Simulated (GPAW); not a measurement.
# hexane-1,6-dithiol between two Ag chains: converging a transmission, part 3 of 4

Wanted: a convergence study of zero-bias transport through hexane-1,6-dithiol between two Ag chains, with run times.

GPAW 26.7.0; GPAW LCAO, PAW setups; Landauer transmission from Green's functions with principal layers (ASE), zero bias.

So far, conductance (G₀): step 2 (the reference run) 0.00987; step 8 (smearing 0.01 eV) 0.0658; step 9 (smearing 0.03 eV) 0.0506; step 10 (smearing 0.2 eV) 0.00345; step 11 (smearing 0.4 eV) 0.00127.

### 13. Varying the periods in a principal layer

A principal layer must be long enough that orbitals couple only to the neighbouring layers.

This step: GPAW LCAO, PAW setups; Landauer transmission from Green's functions with principal layers (ASE), zero bias (GPAW 26.7.0).

run.py reads:

```python
import json
import numpy as np
from ase import Atoms
from ase.transport.calculators import TransportCalculator
from gpaw import GPAW, FermiDirac
from gpaw.lcao.tools import get_lcao_hamiltonian
from scipy.linalg import eigh

# The junction with lead layers at both ends, along the third cell vector
device = Atoms(
    ['Ag', 'Ag', 'Ag', 'Ag', 'Ag', 'Ag', 'S', 'H', 'C', 'H', 'H', 'C', 'H', 'H', 'C', 'H', 'H', 'C', 'H', 'H', 'C', 'H', 'H', 'C', 'H', 'S', 'Ag', 'Ag', 'Ag', 'Ag', 'Ag', 'Ag'],
    positions=[
        [6.24094, 5.16901, 1.33000],
        [6.24094, 5.16901, 3.99000],
        [6.24094, 5.16901, 6.65000],
        [6.24094, 5.16901, 9.31000],
        [6.24094, 5.16901, 11.97000],
        [6.24094, 5.16901, 14.63000],
        [7.47113, 5.09213, 16.73578],
        [6.33224, 6.58729, 18.22548],
        [6.68979, 5.55586, 18.30717],
        [5.82190, 4.90811, 18.46698],
        [8.55348, 6.06410, 19.28198],
        [7.68278, 5.41968, 19.45769],
        [8.04715, 4.38647, 19.52082],
        [6.66687, 6.83702, 20.73472],
        [7.03385, 5.80486, 20.78982],
        [6.16469, 5.16174, 20.97430],
        [8.89146, 6.31885, 21.76537],
        [8.02326, 5.67428, 21.94932],
        [8.39179, 4.64263, 22.00346],
        [7.00368, 7.08802, 23.21903],
        [7.37389, 6.05690, 23.28194],
        [6.50704, 5.40772, 23.45890],
        [9.23187, 6.58192, 24.26861],
        [8.36969, 5.92738, 24.43131],
        [8.73503, 4.89866, 24.51222],
        [7.59261, 6.38738, 26.00654],
        [6.24094, 5.16901, 27.63201],
        [6.24094, 5.16901, 30.29201],
        [6.24094, 5.16901, 32.95201],
        [6.24094, 5.16901, 35.61201],
        [6.24094, 5.16901, 38.27201],
        [6.24094, 5.16901, 40.93201]],
    cell=[[12.48187, 0.0, 0.0], [0.0, 10.33802, 0.0], [0.0, 0.0, 42.26201]],
    pbc=True)

# One principal layer of the lead: the first 2 atoms of the device
lead = Atoms(
    ['Ag', 'Ag'],
    positions=[
        [6.24094, 5.16901, 1.33000],
        [6.24094, 5.16901, 3.99000]],
    cell=[[12.48187, 0.0, 0.0], [0.0, 10.33802, 0.0], [0.0, 0.0, 5.32]],
    pbc=True)

settings = dict(mode='lcao', basis='dzp', xc='LDA', h=0.2,
                occupations=FermiDirac(0.1), maxiter=250,
                mixer=dict(beta=0.1, nmaxold=8, weight=100.0),
                convergence=dict(density=0.0001))
energies = np.arange(-3, 3 + 1e-9, 0.075)
eta = 0.0001
n1, n2 = 1, 1
# k and -k transmit alike, so half of the mesh across the current serves
mesh = [(i, j) for i in range(n1) for j in range(n2) if (i, j) <= (-i % n1, -j % n2)]
weights = np.array([1 if (i, j) == (-i % n1, -j % n2) else 2 for i, j in mesh]) / (n1 * n2)

# [... helper functions left out ...]
fermi_lead = ground_state(lead, (1, 1, 21), 'lead.txt')
fermi_device = ground_state(device, (1, 1, 2), 'device.txt')
# [... loop over the mesh left out, but for ...]
        # Shift the lead onto the potential of the device's first layer
        shift = ((H[:, 0, 0] - H0[:, 0, 0]) / S0[0, 0]).real.mean()
# [...]
kT = 8.617333e-5 * 300
bias = [0.1, 0.2, 0.5, 1.0, 1.5, 2.0]
# [... integrals and printing left out ...]
```

Launch:

```
$ OMP_NUM_THREADS=1 OPENBLAS_NUM_THREADS=2 python run.py
```

Log:

```text
basis functions: device 488, principal layer 54
Fermi level: lead -4.5491 eV, device -4.4801 eV; lead shifted by 0.0057 eV
largest coupling past the next layer 1.99e-01 eV, largest misfit of the first layer 0.047 eV
  E-E_F (eV)   T (one spin)  channels
    -3.000    5.3883e-01    4.0000
    -2.925    6.2067e-01    4.0000
    -2.850    3.2687e-01    4.0000
    -2.775    1.7940e-01    4.0000
    -2.700    1.9767e-02    4.0000
    -2.625    3.2397e-02    4.0000
    -2.550    1.3498e-01    4.0000
    -2.475    3.3767e-01    4.0000
    -2.400    9.1830e-01    4.0000
    -2.325    6.7470e-01    6.0000
    -2.250    2.6167e-01    6.0000
    -2.175    1.4564e-01    6.0000
    -2.100    3.6263e-01    4.0000
    -2.025    6.2431e-02    4.0000
    -1.950    3.9190e-02    4.0000
    -1.875    2.4946e-02    4.0000
[...]
2.475    1.1207e-05    2.0000
     2.550    8.1523e-06    2.0000
     2.625    5.4665e-06    2.0000
     2.700    3.2021e-06    2.0000
     2.775    1.4494e-06    2.0000
     2.850    3.4221e-07    2.0000
     2.925    7.3459e-08    2.0000
     3.000    1.1423e-06    2.0000
conductance at 300 K: 0.013468 G0 a cell; thermopower 59.76 uV/K
current from the zero-bias T(E) at 0.1 V: 0.10594 uA
current from the zero-bias T(E) at 0.2 V: 0.2413 uA
current from the zero-bias T(E) at 0.5 V: 1.6786 uA
current from the zero-bias T(E) at 1.0 V: 2.3936 uA
current from the zero-bias T(E) at 1.5 V: 2.5953 uA
current from the zero-bias T(E) at 2.0 V: 2.9341 uA
```

It took 3.7 min on 2 threads of Intel Xeon Platinum 8175M at 2.50GHz (Skylake/Cascade Lake), shared host; peak memory 2.1 GiB.

Numbers from this step:

```
conductance                                             : 0.01347 G₀
largest coupling past the next principal layer          : 0.1988 eV
largest misfit of the first principal layer             : 0.04723 eV
shift that aligns the lead                              : 0.005733 eV
basis functions of a principal layer                    : 54
transmission at the Fermi level (one spin)              : 0.01507
open channels of the lead at the Fermi level (one spin) : 2
```

One spin. Transmission, zone mean against energy, zero at the Fermi level:

energy (eV), log10 transmission, zone mean and a bar from the least value:
```
    -3.00       -0.3 #############################
    -2.92       -0.2 #############################
    -2.77       -0.7 ############################
    -2.55       -0.9 ###########################
    -2.40        0.0 ##############################
    -2.17       -0.8 ############################
    -2.10       -0.4 #############################
    -1.95       -1.4 ##########################
    -1.73       -1.4 ##########################
    -1.57       -4.2 #################
    -1.35       -9.3 ##
    -1.12       -8.9 ###
    -0.90       -1.6 #########################
    -0.75       -1.7 #########################
    -0.53       -2.3 #######################
    -0.30       -1.5 ##########################
    -0.23       -0.5 #############################
    -0.07       -1.8 #########################
     0.00       -1.8 #########################
     0.07       -2.2 #######################
     0.30       -2.8 ######################
     0.53       -3.2 ####################
     0.75       -3.5 ####################
     0.90       -3.6 ###################
     1.12       -3.9 ##################
     1.35      -10.0 
     1.57       -3.6 ###################
     1.73       -4.1 ##################
     1.95       -4.3 #################
     2.17       -4.6 ################
     2.40       -4.8 ################
     2.55       -5.1 ###############
     2.77       -5.8 #############
     3.00       -5.9 ############
```

Crossings of the lead's bands, unfolded to its shortest repeat. The open channels, zone mean by energy, zero at the Fermi level:

energy (eV), open channels, zone mean and a bar from the least value:
```
  -3.0000       4.00 ##################
  -2.7750       4.00 ##################
  -2.4750       4.00 ##################
  -2.2500       6.00 ##############################
  -2.0250       4.00 ##################
  -1.7250       4.00 ##################
  -1.5000       2.00 ######
  -1.2750       1.00 
  -0.9750       2.00 ######
  -0.7500       2.00 ######
  -0.5250       2.00 ######
  -0.2250       2.00 ######
   0.0000       2.00 ######
   0.2250       2.00 ######
   0.5250       2.00 ######
   0.7500       2.00 ######
   0.9750       2.00 ######
   1.2750       2.00 ######
   1.5000       2.00 ######
   1.7250       2.00 ######
   2.0250       2.00 ######
   2.2500       2.00 ######
   2.4750       2.00 ######
   2.7750       2.00 ######
   3.0000       2.00 ######
```

Not self-consistent under bias; the bias window is split evenly. Table of current through one cell, from the zero-bias transmission by bias:

| bias (V) | current through one cell, from the zero-bias transmission (μA) |
| --- | --- |
| 0.100 | 0.106 |
| 0.200 | 0.241 |
| 0.500 | 1.68 |
| 1.000 | 2.39 |
| 1.500 | 2.60 |
| 2.000 | 2.93 |

The conductance, 0.0135 G₀, lies 36 % above that of the base run. Couplings past the next layer reach 0.20 eV, too large to drop without error; the matrix elements of the cell's first layer differ from the bulk lead's by up to 0.047 eV. That layer keeps its own values in the calculation, and only beyond it is the lead taken as perfect.

### 14. Periods in a principal layer

Edit run.py of step 13 so:

```diff
@@ -47,9 +47,10 @@
 
-# One principal layer of the lead: the first 2 atoms of the device
+# One principal layer of the lead: the first 3 atoms of the device
 lead = Atoms(
-    ['Ag', 'Ag'],
+    ['Ag', 'Ag', 'Ag'],
     positions=[
         [6.24094, 5.16901, 1.33000],
-        [6.24094, 5.16901, 3.99000]],
-    cell=[[12.48187, 0.0, 0.0], [0.0, 10.33802, 0.0], [0.0, 0.0, 5.32]],
+        [6.24094, 5.16901, 3.99000],
+        [6.24094, 5.16901, 6.65000]],
+    cell=[[12.48187, 0.0, 0.0], [0.0, 10.33802, 0.0], [0.0, 0.0, 7.98]],
     pbc=True)
@@ -68,3 +69,3 @@
 # [... helper functions left out ...]
-fermi_lead = ground_state(lead, (1, 1, 21), 'lead.txt')
+fermi_lead = ground_state(lead, (1, 1, 14), 'lead.txt')
 fermi_device = ground_state(device, (1, 1, 2), 'device.txt')
```

Log:

```text
basis functions: device 488, principal layer 81
Fermi level: lead -4.5491 eV, device -4.4801 eV; lead shifted by 0.0057 eV
largest coupling past the next layer 2.01e-02 eV, largest misfit of the first layer 0.077 eV
  E-E_F (eV)   T (one spin)  channels
    -3.000    5.3857e-01    3.0000
    -2.925    6.1920e-01    3.0000
    -2.850    3.2657e-01    3.0000
    -2.775    1.7935e-01    3.0000
    -2.700    2.0473e-02    3.0000
    -2.625    3.3709e-02    3.0000
    -2.550    1.3687e-01    3.0000
    -2.475    3.3856e-01    3.0000
    -2.400    9.2027e-01    3.0000
    -2.325    6.7013e-01    5.0000
    -2.250    2.5945e-01    5.0000
    -2.175    1.4424e-01    5.0000
    -2.100    3.5858e-01    3.0000
    -2.025    6.2164e-02    3.0000
    -1.950    3.9122e-02    3.0000
    -1.875    2.4992e-02    3.0000
[...]
2.475    1.2113e-05    1.0000
     2.550    8.9903e-06    1.0000
     2.625    6.3592e-06    1.0000
     2.700    4.2702e-06    1.0000
     2.775    2.7982e-06    1.0000
     2.850    2.0503e-06    1.0000
     2.925    2.1809e-06    1.0000
     3.000    3.4200e-06    1.0000
conductance at 300 K: 0.0097691 G0 a cell; thermopower 92.29 uV/K
current from the zero-bias T(E) at 0.1 V: 0.081574 uA
current from the zero-bias T(E) at 0.2 V: 0.20716 uA
current from the zero-bias T(E) at 0.5 V: 1.6263 uA
current from the zero-bias T(E) at 1.0 V: 2.3298 uA
current from the zero-bias T(E) at 1.5 V: 2.5337 uA
current from the zero-bias T(E) at 2.0 V: 2.8791 uA
```

Run time: 3.7 min. Hardware: 2 threads; peak memory 2.1 GiB.

This step gave:

```yaml
conductance: 0.009769 G₀
thermopower: 92.29 μV/K
largest_coupling_past_the_next_principal_layer: 0.02007 eV
largest_misfit_of_the_first_principal_layer: 0.07650 eV
shift_that_aligns_the_lead: 0.005686 eV
basis_functions_of_a_principal_layer: 81
transmission_at_the_fermi_level_one_spin: 0.008026
open_channels_of_the_lead_at_the_fermi_level_one_spin: 1
```

One spin. Transmission, zone mean against energy, zero at the Fermi level:

| energy (eV) | transmission, zone mean |
| --- | --- |
| -3.00 | 0.539 |
| -2.92 | 0.619 |
| -2.85 | 0.327 |
| -2.70 | 0.0205 |
| -2.55 | 0.137 |
| -2.40 | 0.920 |
| -2.33 | 0.670 |
| -2.17 | 0.144 |
| -2.10 | 0.359 |
| -2.02 | 0.0622 |
| -1.88 | 0.0250 |
| -1.73 | 0.00873 |
| -1.57 | 7.9e-5 |
| -1.35 | 7.9e-10 |
| -1.20 | 8.4e-10 |
| -1.05 | 1.1e-5 |
| -0.90 | 0.0210 |
| -0.75 | 0.0212 |
| -0.60 | 0.00639 |
| -0.38 | 0.00958 |
| -0.23 | 0.355 |
| -0.07 | 0.0174 |
| 0.00 | 0.00803 |
| 0.07 | 0.00459 |
| 0.23 | 0.00200 |
| 0.38 | 0.00108 |
| 0.60 | 5.2e-4 |
| 0.75 | 3.5e-4 |
| 0.90 | 2.9e-4 |
| 1.05 | 2.0e-4 |
| 1.20 | 1.7e-4 |
| 1.35 | 1.3e-4 |
| 1.57 | 9.1e-5 |
| 1.73 | 7.1e-5 |
| 1.88 | 5.4e-5 |
| 2.02 | 4.1e-5 |
| 2.17 | 2.9e-5 |
| 2.33 | 2.0e-5 |
| 2.55 | 9.0e-6 |
| 2.70 | 4.3e-6 |
| 2.85 | 2.1e-6 |
| 3.00 | 3.4e-6 |

Crossings of the lead's bands, unfolded to its shortest repeat. Open channels, zone mean against energy, zero at the Fermi level:

| energy (eV) | open channels, zone mean |
| --- | --- |
| -3.0000 | 3 |
| -2.7750 | 3 |
| -2.4750 | 3 |
| -2.2500 | 5 |
| -2.0250 | 3 |
| -1.7250 | 3 |
| -1.5000 | 1 |
| -1.2750 | 0 |
| -0.9750 | 1 |
| -0.7500 | 1 |
| -0.5250 | 1 |
| -0.2250 | 1 |
| 0.0000 | 1 |
| 0.2250 | 1 |
| 0.5250 | 1 |
| 0.7500 | 1 |
| 0.9750 | 1 |
| 1.2750 | 1 |
| 1.5000 | 1 |
| 1.7250 | 1 |
| 2.0250 | 1 |
| 2.2500 | 1 |
| 2.4750 | 1 |
| 2.7750 | 1 |
| 3.0000 | 1 |

Not self-consistent under bias; the bias window is split evenly. The current through one cell, from the zero-bias transmission by bias:

| bias (V) | current through one cell, from the zero-bias transmission (μA) |
| --- | --- |
| 0.100 | 0.0816 |
| 0.200 | 0.207 |
| 0.500 | 1.63 |
| 1.000 | 2.33 |
| 1.500 | 2.53 |
| 2.000 | 2.88 |

The conductance, 0.00977 G₀, lies 1.0 % below that of the base run. Couplings past the next layer reach 0.020 eV, too large to drop without error; the matrix elements of the cell's first layer differ from the bulk lead's by up to 0.077 eV. That layer keeps its own values in the calculation, and only beyond it is the lead taken as perfect.

### 15. Varying the periods in a principal layer

Edit run.py of step 14 so:

```diff
@@ -47,5 +47,5 @@
 
-# One principal layer of the lead: the first 3 atoms of the device
+# One principal layer of the lead: the first 5 atoms of the device
 lead = Atoms(
-    ['Ag', 'Ag', 'Ag'],
+    ['Ag', 'Ag', 'Ag', 'Ag', 'Ag'],
     positions=[
@@ -53,4 +53,6 @@
         [6.24094, 5.16901, 3.99000],
-        [6.24094, 5.16901, 6.65000]],
-    cell=[[12.48187, 0.0, 0.0], [0.0, 10.33802, 0.0], [0.0, 0.0, 7.98]],
+        [6.24094, 5.16901, 6.65000],
+        [6.24094, 5.16901, 9.31000],
+        [6.24094, 5.16901, 11.97000]],
+    cell=[[12.48187, 0.0, 0.0], [0.0, 10.33802, 0.0], [0.0, 0.0, 13.3]],
     pbc=True)
@@ -69,3 +71,3 @@
 # [... helper functions left out ...]
-fermi_lead = ground_state(lead, (1, 1, 14), 'lead.txt')
+fermi_lead = ground_state(lead, (1, 1, 9), 'lead.txt')
 fermi_device = ground_state(device, (1, 1, 2), 'device.txt')
```

Log:

```text
basis functions: device 488, principal layer 135
Fermi level: lead -4.5495 eV, device -4.4801 eV; lead shifted by 0.0054 eV
largest coupling past the next layer 1.07e-07 eV, largest misfit of the first layer 0.170 eV
  E-E_F (eV)   T (one spin)  channels
    -3.000    5.3828e-01    3.0000
    -2.925    6.1942e-01    3.0000
    -2.850    3.2646e-01    3.0000
[...]
2.925    1.2614e-07    1.0000
     3.000    1.2880e-06    1.0000
conductance at 300 K: 0.0098719 G0 a cell; thermopower 91.94 uV/K
current from the zero-bias T(E) at 0.1 V: 0.082398 uA
current from the zero-bias T(E) at 0.2 V: 0.20899 uA
current from the zero-bias T(E) at 0.5 V: 1.6361 uA
current from the zero-bias T(E) at 1.0 V: 2.3449 uA
current from the zero-bias T(E) at 1.5 V: 2.5501 uA
current from the zero-bias T(E) at 2.0 V: 2.888 uA
```

It took 4 min on 2 threads; peak memory 2.2 GiB.

One spin. The transmission, zone mean by energy, zero at the Fermi level:

| energy (eV) | transmission, zone mean |
| --- | --- |
| -3.00 | 0.538 |
| -2.92 | 0.619 |
| -2.77 | 0.179 |
| -2.55 | 0.135 |
| -2.40 | 0.918 |
| -2.17 | 0.145 |
| -2.10 | 0.355 |
| -1.95 | 0.0390 |
| -1.73 | 0.00864 |
| -1.57 | 6.4e-5 |
| -1.35 | 0 |
| -1.12 | 0 |
| -0.90 | 0.0203 |
| -0.75 | 0.0210 |
| -0.53 | 0.00482 |
| -0.30 | 0.0323 |
| -0.23 | 0.357 |
| -0.07 | 0.0176 |
| 0.00 | 0.00812 |
| 0.07 | 0.00465 |
| 0.30 | 0.00146 |
| 0.53 | 6.8e-4 |
| 0.75 | 3.9e-4 |
| 0.90 | 2.9e-4 |
| 1.12 | 1.9e-4 |
| 1.35 | 1.3e-4 |
| 1.57 | 9.2e-5 |
| 1.73 | 7.1e-5 |
| 1.95 | 4.7e-5 |
| 2.17 | 2.8e-5 |
| 2.40 | 1.5e-5 |
| 2.55 | 7.6e-6 |
| 2.77 | 1.0e-6 |
| 3.00 | 1.3e-6 |

The conductance equals that of the base run to 0.2 %. Couplings past the next layer reach 1.1e-7 eV, small enough to drop; the matrix elements of the cell's first layer differ from the bulk lead's by up to 0.17 eV. That layer keeps its own values in the calculation, and only beyond it is the lead taken as perfect.

### 16. Convergence in the periods in a principal layer

The runs and the base run on one axis.

This step: convergence of the conductance (GPAW 26.7.0).

Table of conductance by periods in a principal layer:

| periods in a principal layer | conductance (G₀) |
| --- | --- |
| 2.00 | 0.0135 |
| 3.00 | 0.00977 |
| 4.00 | 0.00987 |
| 5.00 | 0.00987 |

(Continued in part 4 of 4.)

[Logs are printed without paths, hosts, clocks, repeated set-up lines and the standing remarks that a program may print on its own settings, such as how far it seeks lower states.]

[Hosts, paths, dates, database ids (printed as entryN), source tags and the programs' standing remarks are cut or masked in the printed files.]
